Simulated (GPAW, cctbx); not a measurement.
# Cu2HgBiF6: deformation density and structure factors from DFT

Question: by how much does bonding change the X-ray structure factors of Cu2HgBiF6, and what does a routine refinement make of it?

The cell comes from substitution in a known structure type and wasn't matched to any measured phase. All numbers below are calculated.

### 1. Relax the structure

The density hangs on the geometry, so cell and atoms are relaxed first, with the symmetry held. The cutoff is set higher than for the density because stress converges slowly with plane waves.

Settings: GPAW 26.7.0, PBE, 900 eV, 3×3×3 k-points, Fermi–Dirac width 0.05 eV, BFGS to 0.03 eV/Å.

```text
cell
1.0
     0.000000000    4.617000000    4.617000000
     4.617000000    0.000000000    4.617000000
     4.617000000    4.617000000    0.000000000
Bi Hg Cu F
1 1 2 6
Direct
0.000000000 0.000000000 0.000000000
0.500000000 0.500000000 0.500000000
0.750000000 0.750000000 0.750000000
0.250000000 0.250000000 0.250000000
0.793200000 0.206800000 0.206800000
0.793200000 0.206800000 0.793200000
0.206800000 0.793200000 0.206800000
0.793200000 0.793200000 0.206800000
0.206800000 0.793200000 0.793200000
0.206800000 0.206800000 0.793200000
```

```console
$ OMP_NUM_THREADS=1 mpirun -n 4 gpaw python run.py > gpaw.log
```

```text
BFGS:    0      -30.768799        3.548573
BFGS:    1      -31.783986        2.714750
BFGS:    2      -33.883586        1.696736
BFGS:    3      -34.774278        0.434508
BFGS:    4      -34.779876        0.424521
BFGS:    5      -34.870155        0.192746
BFGS:    6      -34.857288        0.030927
BFGS:    7      -34.864918        0.009171
cell  6.4464 6.4464 6.4464  60.00 60.00 60.00
volume 189.422 A^3, largest force 0.009 eV/A, largest stress 0.01 GPa
```

After 7 steps the volume has changed by -3.8 % and the energy by -4.096 eV; the largest stress left is 0.01 GPa. It took 3.7 min on 4 cores of Arm Neoverse V2 (shared host), peak memory 2 GiB.

Relaxed structure: Fm-3m (no. 225), a = 9.1165 Å, b = 9.1165 Å, c = 9.1165 Å, α = 90.00°, β = 90.00°, γ = 90.00°.

```
atom  mult.       x    y    z
 Bi1      4       0    0    0
 Hg1      4     1/2    0    0
 Cu1      8     1/4  1/4  3/4
  F1     24  0.2472    0    0
```

### 2. The all-electron density

X-rays see the whole electron density, so the PAW density is rebuilt with its core regions. Subtracting spherical free atoms from the same code cancels the cores and leaves the deformation density Δρ, the part due to bonding.

Settings: PBE, 550 eV, 4×4×4 k-points, Fermi–Dirac width 0.05 eV; primitive cell of 10 atoms.

```console
$ OMP_NUM_THREADS=1 mpirun -n 4 gpaw python run.py > gpaw.log
```

```text
|iter:   1|       0s |  -39.923917 | -0.33 |       |
|iter:   2|       1s |  -38.120046 | -1.42 | -1.10 |
|iter:   3|       3s |  -35.222697 | -0.82 | -1.16 |
...
|iter:  11|      15s |  -34.205211c| -6.68 | -4.39c|
|iter:  12|      16s |  -34.205208c| -7.16 | -4.61c|
|iter:  13|      18s |  -34.205207c| -7.54c| -4.96c|
```

```text
grid (70, 70, 70)  electrons 275.000  moved by bonding 2.384 e
deformation density beyond 0.5 A of the nuclei: max 0.232, min -0.091 e/A^3
atom        x       y       z   Voronoi charge  moment
Bi1    0.0000  0.0000  0.0000      0.467       0.00
Hg2    0.5000  0.5000  0.5000      0.432       0.00
Cu3    0.7500  0.7500  0.7500      0.316       0.00
Cu4    0.2500  0.2500  0.2500      0.316       0.00
F 5    0.7527  0.2473  0.2473     -0.255       0.00
F 6    0.7527  0.2473  0.7527     -0.255       0.00
F 7    0.2473  0.7527  0.2473     -0.255       0.00
F 8    0.7527  0.7527  0.2473     -0.255       0.00
F 9    0.2473  0.7527  0.7527     -0.255       0.00
F 10   0.2473  0.2473  0.7527     -0.255       0.00
mean inner potential of superposed free atoms 11.811 V
total magnetic moment 0.000 muB
```

Deformation density in a plane through the shortest contact of the Bi atom at the origin, in 0.01 e/Å³ (clipped at ±99); x from -1.6 to 3.9 Å, y from 2.4 down to -2.4 Å:

```text
  0   1   5  12   .   .  12   4   1   0   0   0   0   0   3   9
  0   1   4  13   .   .  13   4   0   0   0   0   0   0   2   7
 -1  -1   1   6  12  11   5   1  -1   0   0   0   0   0   0   3
 -1  -2  -4  -3   0  -1  -3  -4  -2   0   1   1   1   0  -2  -3
  2  -3  -7  -5   1   0  -6  -7  -2   3   6   6   3   0  -4  -9
  8  -1  -5   3   .   1   2  -5   1  10   8   .  10   2  -6  -2
 12   1  -1   7   .   .   7  -3   3  12   .   .   2   3  -7   8
  7  -1  -4   3   .   1   2  -5   1  10  10   .   9   2  -6  -2
  2  -3  -7  -5   1   0  -6  -7  -2   3   6   6   3   0  -4  -8
 -1  -3  -4  -3   0  -1  -3  -4  -2   0   1   1   1  -1  -2  -3
 -1  -1   1   6  12  11   5   0  -1   0   0   0   0   0   0   2
  0   1   4  14   .   .  13   4   0   0   0   0   0   0   2   6
  0   1   4  12   .   .  13   4   1   0   0   0   0   0   3  10
```

Atoms in or within 0.15 Å of the plane: Bi (0.0, 0.0), F (2.2, 0.0), F (0.0, 2.2), F (0.0, -2.2) Å. Dots mark points within about 0.45 Å of a nucleus; large values next to them are atomic features.

F gains most (-0.25 e) and Bi loses most (+0.47 e); F is the most electronegative element, but the order of the others doesn't follow electronegativity. Such charges fall far short of formal ones, since overlapping free atoms already put density on their neighbours. Along the shortest contact from the Bi atom at the map's origin, Bi–F at 2.25 Å, Δρ is -0.02 e/Å³ at the midpoint and highest, +0.12, 1.65 Å from Bi (points within 0.5 Å of a nucleus left out): little sits at the middle, as in a polar contact, whose build-up shifts to the more electronegative atom. At the midpoints of other shortest contacts it is -0.04 (Hg–F, 2.30 Å), -0.04 (F–F, 3.19 Å) and -0.01 (Cu–F, 3.22 Å) e/Å³. Point values carry grid noise of about 0.01 e/Å³. The run needed 13 iterations, 28 s.

### 3. From the density to structure factors

The Fourier components of Δρ, added to those of the free atoms, give the static X-ray structure factors; the Mott–Bethe relation turns them into the Fourier components V of the potential that fast electrons feel.

```text
static structure factors of the conventional cell: F in electrons, V (Mott-Bethe) in volts
   h  k  l      d  |F| table  |F| free   |F| DFT   change   |V| free  |V| DFT  change %
   1  1  1  5.2634    13.146    13.026    12.956   -0.070     0.454    0.465      2.6
   0  2  0  4.5582   463.421   463.239   464.162    0.922     3.620    3.505     -3.2
   0  2  2  3.2232   724.514   723.868   720.309   -3.560     5.544    5.768      4.0
   1  3  1  2.7487     7.616     7.527     7.592    0.065     0.148    0.145     -2.0
   2  2  2  2.6317   203.300   205.352   200.627   -4.725     0.051    0.147    186.4
   0  4  0  2.2791   875.785   873.277   878.554    5.277     7.119    6.953     -2.3
   1  3  3  2.0915     4.582     4.686     4.335   -0.351     0.029    0.038     32.0
   0  4  2  2.0385   396.218   397.000   398.853    1.853     2.385    2.338     -2.0
   2  4  2  1.8609   632.972   631.672   632.512    0.839     3.776    3.758     -0.5
   3  3  3  1.7545     2.286     2.581     1.952   -0.629     0.033    0.021    -35.5
   1  5  1  1.7545    13.965    14.196    14.520    0.324     0.121    0.115     -5.0
   0  4  4  1.6116   758.021   756.096   758.176    2.080     5.398    5.365     -0.6
   1  5  3  1.5410    10.859    11.158    11.066   -0.092     0.066    0.067      2.0
   2  4  4  1.5194   359.851   360.213   360.624    0.412     1.836    1.831     -0.3
```

The largest X-ray change is +5.28 e on 040, 0.6 % of |F|. For electrons V goes as (Z − F)/g², so a change of F counts against Z − F, which is small at low angle and wherever the atoms' terms cancel: |V| of 151 moves by -5.0 % (0.12 to 0.12 V) against +2.3 % in |F|. The last three rows still change by up to 2.08 e; the table stops while the angles are still low. The tabulated Hartree–Fock atoms differ from the free DFT atoms by up to 2.51 e, so the choice of reference atom matters too.

### 4. Refining ordinary atoms against data with bonding

Routine crystallography fits spherical atoms. To see the bias, intensities are simulated from tabulated atoms plus the DFT change ΔF, so that bonding alone can misfit (6374 reflections of the full sphere, merged to the counts below, to 0.5 Å, 1.5 % proportional noise plus counting noise, assumed isotropic U as listed, Δρ smeared by the mean U) and refined with cctbx over different ranges.

| range | data | R1 | GooF | U Bi1 (true 0.0057) | U Hg1 (true 0.0058) | U Cu1 (true 0.0086) | U F1 (true 0.0122) | largest shift (Å) | Δρ max, min (e/Å³) |
| --- | --- | --- | --- | --- | --- | --- | --- | --- | --- |
| all data | 204 | 0.0032 | 1.08 | 0.0057 | 0.0058 | 0.0086 | 0.0120 | 0.0002 | 0.27, -0.24 |
| low resolution, d > 0.84 | 55 | 0.0034 | 1.30 | 0.0058 | 0.0060 | 0.0087 | 0.0123 | 0.0001 | 0.16, -0.11 |
| high order, d < 0.75 | 131 | 0.0028 | 0.96 | 0.0057 | 0.0058 | 0.0086 | 0.0120 | 0.0006 | 0.15, -0.21 |
| occupancies free, d > 0.7 | 84 | 0.0031 | 1.25 | 0.0058 | 0.0059 | 0.0086 | 0.0124 | 0.0000 | 0.20, -0.13 |

With all data GooF is 1.08, so at this noise the bonding hardly shows; the top residual peak, near noise level, lies 1.00 Å from Hg and 1.91 Å from F. No U is off by more than 3 s.u. at low resolution. With Bi1 held at 1 and the scale free, the other occupancies refine to Hg1 1.000(0.001), Cu1 0.999(0.003) and F1 1.011(0.006), within three s.u. of full.

### 5. Answer

Bonding moves 2.38 e in the primitive cell of Cu2HgBiF6 and changes the structure factors of the conventional cell in the table above by at most 5.28 e (040, 0.6 %), and among reflections above 2 % of the strongest by up to 2.3 % (222). The shortest bond, Bi–F, has Δρ = -0.02 e/Å³ at its midpoint, low for a shared bond; with the charge transfer this is a polar contact. With all data GooF is 1.08, so at this noise the bonding hardly shows. Limits: static density, frozen cores, no spin–orbit coupling; no Hubbard U on Cu.

[Outputs are excerpts: Python notices, other lines and further rows are left out; steps that failed or that the build refused (PBEsol, TPSS) are not shown.]

[Logs are printed without paths, hosts, clocks, repeated set-up lines and the standing remarks that a program may print on its own settings, such as how far it seeks lower states.]
